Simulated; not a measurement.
## One crystal, many levels of theory: As (buckled honeycomb monolayer)

Wanted: a ladder of band gaps for As (buckled honeycomb monolayer), cheapest first.

Main program and level: unnamed code; density functionals, hybrids and G0W0, plane waves, PAW.

This is a report of a sequence of runs, with most program output left out.

In doubt: masses and optical values from hybrid runs of this build are listed as unsure (step 7), which bears on the screening that GW takes from such a start.

## 1. Set-up

The cell holds 2 atoms: 2 As. Cell: a = 3.544 Å, b = 3.544 Å, c = 26.000 Å, α = 90.0°, β = 90.0°, γ = 120.0°. Vacuum lies along c.

The structure was relaxed with PBEsol. The runs that relaxed it are not among those shown. The Coulomb interaction is cut off across the vacuum.

## 2. PBEsol on the 6×6×1 mesh

The cheap functional maps the bands first; the places of the edges decide which points the dearer methods must see.

This step: DFT, PBEsol, plane waves, PAW; PAW set soft_1.

The input, input.yaml:

```yaml
crystal:
  lattice:
    - [3.5443329079, 0.0, 0.0]
    - [-1.7721664539, 3.0694823377, 0.0]
    - [0.0, 0.0, 26.0]
  atoms:
    - { symbol: As, position: [0.3333333333, 0.6666666667, 0.4732851741] }
    - { symbol: As, position: [0.6666666667, 0.3333333333, 0.5267148259] }
  periodic: [true, true, false]
kpoints:
  mp_grid: { grid: [6, 6, 1] }
  band_path:
    path:
      - [0, 0, 0]
      - [0.5, 0, 0]
      - [0.3333333333333, 0.3333333333333, 0]
      - [0, 0, 0]
    npoints: 10
hamiltonian:
  xc: pbesol
  pseudopotentials: { kind: paw, paw: { folder: soft_1 }, xc_functional: pbe }
scf:
  occupations: { method: fermi_dirac, width: 0.02 }
  n_extra_bands: 4
output:
  eigenvalues: true
  forces: true
  stress: true
  write_density: true
  write_potential: true
  elf: true
  volumetric_format: npy
```

Launch:

```bash
$ dft run input.yaml --threads 4 --pin off --max-ram 17510MiB --backend cpu --events-out ev --progress --plain --runs-dir out
```

It took 2.1 s on 4 threads of Arm Neoverse V1, shared host; peak memory 0.49 GiB.

This step gave:

```
filled bands                    : 15
gap                             : 1.476 eV
valence top at                  : Γ
conduction bottom at            : k = (0.300, 0.000, 0.000)
least direct gap                : 2.082 eV
cell height                     : 26.00 Å
thickness between outer atoms   : 1.389 Å
ionisation potential (top face) : 5.284 eV
electron affinity (top face)    : 3.808 eV
```

The gap is indirect, with the least direct gap 0.61 eV higher.

## 3. PBEsol+SOC on the 9×9×1 mesh

The many-body steps leave out spin-orbit coupling, so its effect is taken from a two-component run, with twice the bands.

This step: DFT, PBEsol with spin-orbit coupling, plane waves, PAW; PAW set soft_1.

The input, input.yaml:

```yaml
crystal:
  lattice:
    - [3.5443329079, 0.0, 0.0]
    - [-1.7721664539, 3.0694823377, 0.0]
    - [0.0, 0.0, 26.0]
  atoms:
    - { symbol: As, position: [0.3333333333, 0.6666666667, 0.4732851741] }
    - { symbol: As, position: [0.6666666667, 0.3333333333, 0.5267148259] }
  periodic: [true, true, false]
kpoints:
  mp_grid: { grid: [9, 9, 1] }
  band_path:
    path:
      - [0, 0, 0]
      - [0.5, 0, 0]
      - [0.3333333333333, 0.3333333333333, 0]
      - [0, 0, 0]
    npoints: 10
hamiltonian:
  xc: pbesol
  pseudopotentials: { kind: paw_fr, paw: { folder: soft_1 }, xc_functional: pbe }
scf:
  occupations: { method: fixed }
  n_extra_bands: 8
magnetization:
  noncollinear: true
  spin_orbit: true
output:
  eigenvalues: true
  forces: true
  stress: true
```

It took 20 s on 4 threads; peak memory 1.1 GiB; 78 s of CPU time.

Numbers from this step:

| Property | Result |
| --- | --- |
| filled bands | 30 |
| gap | 1.351 eV |
| valence top at | Γ |
| conduction bottom at | k = (0.300, 0.000, 0.000) |
| least direct gap | 1.949 eV |
| cell height | 26.00 Å |
| thickness between outer atoms | 1.389 Å |
| ionisation potential (top face) | 5.173 eV |
| electron affinity (top face) | 3.822 eV |

The gap stands −0.12 eV against PBEsol.

## 4. HSE06 on the 6×6×1 mesh

HSE06 mixes in a quarter of exact exchange at short range. Exchange couples all pairs of k points, which makes a full band path dear, so levels are read on the mesh and at chosen points.

This step: DFT, HSE06, plane waves, PAW; PAW set soft_1.

The input, input.yaml:

```yaml
crystal:
  lattice:
    - [3.5443329079, 0.0, 0.0]
    - [-1.7721664539, 3.0694823377, 0.0]
    - [0.0, 0.0, 26.0]
  atoms:
    - { symbol: As, position: [0.3333333333, 0.6666666667, 0.4732851741] }
    - { symbol: As, position: [0.6666666667, 0.3333333333, 0.5267148259] }
  periodic: [true, true, false]
kpoints:
  mp_grid: { grid: [6, 6, 1] }
  band_path:
    path:
      - [0.0, 0.0, 0.0]
      - [0.5, 0.0, 0.0]
      - [0.3333333333, 0.3333333333, 0.0]
      - [0.3, 0.0, 0.0]
    npoints: 1
hamiltonian:
  xc: hse06
  pseudopotentials: { kind: paw, paw: { folder: soft_1 } }
scf:
  occupations: { method: fixed }
  n_extra_bands: 4
  convergence: { dr2_threshold: 1.0e-10 }
output:
  eigenvalues: true
```

It took 42 s on 4 threads; peak memory 3 GiB; 2.6 min of CPU time.

This step gave:

| Quantity | Value |
| --- | --- |
| gap | 2.146 eV |
| valence top at | Γ |
| conduction bottom at | k = (0.000, 0.333, 0.000) |
| least direct gap | 2.941 eV |
| ionisation potential (top face) | 5.675 eV |
| electron affinity (top face) | 3.529 eV |

The gap stands +0.67 eV against PBEsol.

## 5. PBE0 on the 6×6×1 mesh

PBE0 keeps its quarter of exact exchange at all distances, which suits crystals with ε∞ near 4 best.

This step: DFT, PBE0, plane waves, PAW; PAW set soft_1.

Edit input.yaml of step 4 so:

```diff
@@ -19,3 +19,3 @@
 hamiltonian:
-  xc: hse06
+  xc: pbe0
   pseudopotentials: { kind: paw, paw: { folder: soft_1 } }
@@ -24,3 +24,2 @@
   n_extra_bands: 4
-  convergence: { dr2_threshold: 1.0e-10 }
 output:
```

It took 41 s on 4 threads; peak memory 3 GiB.

This step gave:

```
gap                             : 2.800 eV
valence top at                  : Γ
conduction bottom at            : k = (0.000, 0.333, 0.000)
least direct gap                : 3.587 eV
ionisation potential (top face) : 6.001 eV
electron affinity (top face)    : 3.201 eV
```

The gap stands +1.32 eV against PBEsol.

## 6. G0W0@PBEsol, 6×6×1 mesh, 548 empty bands, screening to 90 eV, PAW set soft_1 files

G0W0 replaces the xc potential by the self-energy, built once from these orbitals. Only a window of levels is corrected, while the sums run over the empty bands that the input names. This step takes PAW set soft_1 files.

This step: G0W0 on PBEsol, plane waves, PAW; PAW set soft_1.

The input, input.yaml:

```yaml
crystal:
  lattice:
    - [3.5443329079, 0.0, 0.0]
    - [-1.7721664539, 3.0694823377, 0.0]
    - [0.0, 0.0, 26.0]
  atoms:
    - { symbol: As, position: [0.3333333333, 0.6666666667, 0.4732851741] }
    - { symbol: As, position: [0.6666666667, 0.3333333333, 0.5267148259] }
  periodic: [true, true, false]
kpoints:
  mp_grid: { grid: [6, 6, 1] }
hamiltonian:
  xc: pbesol
  pseudopotentials: { kind: paw, paw: { folder: soft_1 }, xc_functional: pbe }
scf:
  occupations: { method: fixed }
  convergence: { dr2_threshold: 1.0e-10 }
gw:
  n_empty_bands: 548
  ecut_chi: 90.0
  qp_bands: [v2, c2]
  qp_kpoints: band_edges
  screening: { model: contour_deformation }
```

Wall time 3.6 min (4 threads); peak memory 3.1 GiB.

Numbers from this step:

| Item | Value |
| --- | --- |
| bands summed | 563 |
| plane waves in the screening matrix | 551 |
| G0W0 gap on the mesh | 2.397 eV |
| k of the valence top | 0, 0, 0 |
| k of the conduction bottom | 0, 0.3333, 0 |
| starting gap on the mesh | 1.480 eV |
| least direct G0W0 gap on the computed points | 3.221 eV |

The gap on the mesh goes from 1.48 eV to 2.40 eV, a correction of +0.92 eV. Between the two edge states, bare exchange in place of the xc potential would open the gap by 4.84 eV, and correlation takes back 3.93 eV.

## 7. G0W0@HSE06, 6×6×1 mesh, 254 empty bands, screening to 54 eV, PAW set soft_1 files

One-shot GW remembers its start. Another functional's orbitals and levels show by how much. Bands and cutoff are not those of the step before, so part of the change comes from them.

This step: G0W0 on HSE06, plane waves, PAW; PAW set soft_1.

input.yaml, the sections that differ from step 6:

```yaml
hamiltonian:
  xc: hse06
  pseudopotentials: { kind: paw, paw: { folder: soft_1 } }
scf:
  occupations: { method: fixed }
gw:
  n_empty_bands: 254
  ecut_chi: 54.0
  qp_bands: [v2, c2]
  qp_kpoints: band_edges
  screening: { model: contour_deformation }
# crystal, kpoints: as in step 6
```

Run time: 3.4 min. Hardware: 4 threads; peak memory 3 GiB; 13 min of CPU time.

This step gave:

```
bands summed                                 : 269
plane waves in the screening matrix          : 259
G0W0 gap on the mesh                         : 2.698 eV
k of the valence top                         : 0, 0, 0
k of the conduction bottom                   : 0, 0.3333, 0
starting gap on the mesh                     : 2.146 eV
least direct G0W0 gap on the computed points : 3.659 eV
```

Against the run with 6×6×1 mesh, 548 empty bands, screening to 90 eV, PAW set soft_1 files on PBEsol, the gap moves by +0.30 eV, while the start moved by +0.67 eV.

## 8. Gap and cost by level

Times are wall times on 4 threads of Arm Neoverse V1, shared host, good to a factor of about two. G0W0 rows are gaps on the mesh, lowered by the amount that the mesh misses the start's edges, a rough step that assumes the same correction there, and left as they are where G0W0 moved an edge. Each GW time includes its own self-consistent start, and the row with a band path holds that path's cost.

```
      level   mesh  empty bands, cutoff  gap (eV)  least direct gap (eV)     time
     PBEsol  6×6×1                    -      1.48                   2.08    2.1 s
 PBEsol+SOC  9×9×1                    -      1.35                   1.95     20 s
      HSE06  6×6×1                    -      2.15                   2.94     42 s
       PBE0  6×6×1                    -      2.80                   3.59     41 s
G0W0@PBEsol  6×6×1           548, 90 eV      2.39                      -  3.6 min
 G0W0@HSE06  6×6×1           254, 54 eV      2.70                      -  3.4 min
```

## 9. Results

```json
{
 "PBEsol": "1.48 eV",
 "PBEsol+SOC": "1.35 eV",
 "HSE06": "2.15 eV",
 "PBE0": "2.80 eV",
 "G0W0@PBEsol": "2.39 eV (563 bands)",
 "G0W0@HSE06": "2.70 eV (269 bands)",
 "how G0W0 is read": "gap on the mesh, lowered by the amount that the mesh misses the start's edges, a rough step that assumes the same correction there",
 "known limits": "not at the basis limit; coarse mesh for a sheet; no spin-orbit coupling"
}
```

The lowest rung within 0.25 eV of G0W0@PBEsol is HSE06 (2.15 eV), though that yardstick moves with the start of G0W0. Of the functionals, HSE06 lies nearest G0W0@PBEsol (−0.25 eV), at 0.19 times its time. The G0W0 values span 0.31 eV over their starting points, which themselves span 0.67 eV; the highest and lowest are at different counts of bands, so the spread is not like for like. PBE0 lies 0.65 eV above HSE06, from the long-range exchange that HSE06 screens away. Spin-orbit coupling changes the PBEsol gap by −0.12 eV; only rows marked SOC hold it. The G0W0 rows differ in bands and cutoff, so their differences hold a basis part of either sign. Bands and cutoff are finite, so the gap is not at the basis limit. The miss can reach some tenths of an eV and take either sign; the mesh is an error of its own. The mesh in the plane is coarse for a sheet; gap and any exciton binding can still move on denser ones.

[Paths, hosts, dates, memory and timing lines, banners, echoed tables and standing remarks are left out of the program output.]

[Logs are printed without paths, hosts, clocks, repeated set-up lines and the standing remarks that a program may print on its own settings, such as how far it seeks lower states.]

[Runs of the session that timed out or met a known fault of the program may be left out.]

[Cells called generated may have been cut or substituted from an entry of the Crystallography Open Database or the Materials Project.]

[Hosts, paths, dates, database ids (printed as entryN), source tags and the programs' standing remarks are cut or masked in the printed files.]
